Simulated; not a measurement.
Two G0W0 runs on ZrSe2 (1T monolayer).

The cell holds 3 atoms: 1 Zr and 2 Se. Its edges and angles: a = 3.764 Å, b = 3.764 Å, c = 29.600 Å, α = 90.0°, β = 90.0°, γ = 120.0°. Vacuum lies along c.

```xyz
3
Lattice="3.7637 0.0000 0.0000 -1.8818 3.2594 0.0000 0.0000 0.0000 29.6000" Properties=species:S:1:pos:R:3
Zr    0.0000    0.0000   14.8000
Se    0.0000    2.1729   16.3881
Se    1.8818    1.0865   13.2119
```

The structure was relaxed with PBE-D3(BJ). The runs that relaxed it are not among those shown.

The first (start PBE, 6×6×1 mesh, 535 empty bands, screening to 75 eV, PAW set soft_1 files; 8 threads of Arm Neoverse V1, shared host) gave, on its mesh: starting gap 0.40 eV, G0W0 gap 1.20 eV, mean of 1 + 4πα/V (set by the cell height) 4.22, 2.3 min.

The second gave: starting gap 0.40 eV, G0W0 gap 1.11 eV, mean of 1 + 4πα/V (set by the cell height) 4.25, 27 s.

**Question.** What was changed in the input? Choose among start, files, mesh, bands and cutoff, frequency model or another key.

Changed: empty bands from 535 to 216 and screening cutoff (eV) from 75.0 to 41. The starting gap stayed, which rules out the functional and points to the GW step. Other changes could give like numbers; this is the one that was made.

Limits: not at the basis limit; coarse mesh for a sheet; no spin-orbit coupling.

[Paths, hosts, dates, memory and timing lines, banners, echoed tables and standing remarks are left out of the program output.]

[Logs are printed without paths, hosts, clocks, repeated set-up lines and the standing remarks that a program may print on its own settings, such as how far it seeks lower states.]

[Runs of the session that timed out or met a known fault of the program may be left out.]

[Cells called generated may have been cut or substituted from an entry of the Crystallography Open Database or the Materials Project.]

[Hosts, paths, dates, database ids (printed as entryN), source tags and the programs' standing remarks are cut or masked in the printed files.]
